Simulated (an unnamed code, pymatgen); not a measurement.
**What cell gives these lines?**

The list is the powder pattern of one crystalline phase, taken with Cu Kα1 X-rays, λ = 1.54056 Å. Its formula is ScVB2.

Calculated pattern (pymatgen): kinematic powder X-ray diffraction, neutral independent atoms without anomalous dispersion, Lorentz-polarisation factor of an unpolarised beam without monochromator, no thermal factor. In this Laue class inequivalent planes fall at the same angle; a line is named by one strong member, which may differ between radiations. Listed are lines of intensity 0.1 or more between 10° and 80°.

```
2θ (°)      I
16.900    3.3
32.669    0.2
34.166   81.5
34.182   28.8
39.662  100.0
52.304    0.7
57.329   30.4
57.351   28.1
60.223    0.4
68.455    9.3
68.465   19.6
68.485   10.7
71.962   14.2
72.000    4.1
74.575    0.4
```

Find the lattice, the cell and the symmetry.

A cell with hexagonal axes accounts for every line: 1/d² = 4(h² + hk + k²)/(3a²) + l²/c². Least squares over the listed lines gives 4/(3a²) = 0.129266 and 1/c² = 0.004044 Å⁻².

```
2θ (°)  1/d² obs     hkl  1/d² calc
16.900   0.03639     003    0.03639
32.669   0.13331     101    0.13331
34.166   0.14544     012    0.14544
34.182   0.14557     006    0.14557
39.662   0.19397     104    0.19397
52.304   0.32741     107    0.32741
57.329   0.38780     110    0.38780
57.351   0.38807     018    0.38807
60.223   0.42419     113    0.42419
68.455   0.53323     202    0.53324
68.465   0.53337     116    0.53337
68.485   0.53364  1 0 10    0.53364
71.962   0.58176     024    0.58176
72.000   0.58229  0 0 12    0.58230
74.575   0.61856  0 1 11    0.61856
```

Cell: a = 3.2116 Å, c = 15.7256 Å; volume 140.5 Å³.

All indices obey -h+k+l=3n, so the lattice is rhombohedrally centred (R). The space group sets no further condition on zones or rows. Absences alone leave R3, R-3, R32, R3m and R-3m; intensities must choose among them.

In the model, 3 formula units of ScVB2 fill the cell, 11.7 Å³ a site, density 4.17 g/cm³.

The structure behind the pattern is ScVB₂ in R-3m (no. 166):

```
site  atom    x    y       z
  3a     V    0    0       0
  3b    Sc  2/3  1/3     5/6
  6c     B  1/3  2/3  0.9322
```

The structure is made up (other elements in a known structure type) and was relaxed with DFT (PBEsol) in that symmetry; it need not be stable.

Run times and hardware (ScVB2), all on 4 threads of Arm Neoverse N1, shared host:

| program | run | level | atoms | k-mesh | cutoff | wall time |
| --- | --- | --- | --- | --- | --- | --- |
| pymatgen | X-ray powder pattern | – | – | – | – | 1.9 s |
| unnamed code | cell relaxation | PBEsol, spin-polarised | 4 | 10×10×10 | 420 eV | 52 s |

[Logs are printed without paths, hosts, clocks, repeated set-up lines and the standing remarks that a program may print on its own settings, such as how far it seeks lower states.]

[A formula made up here can match a known compound.]
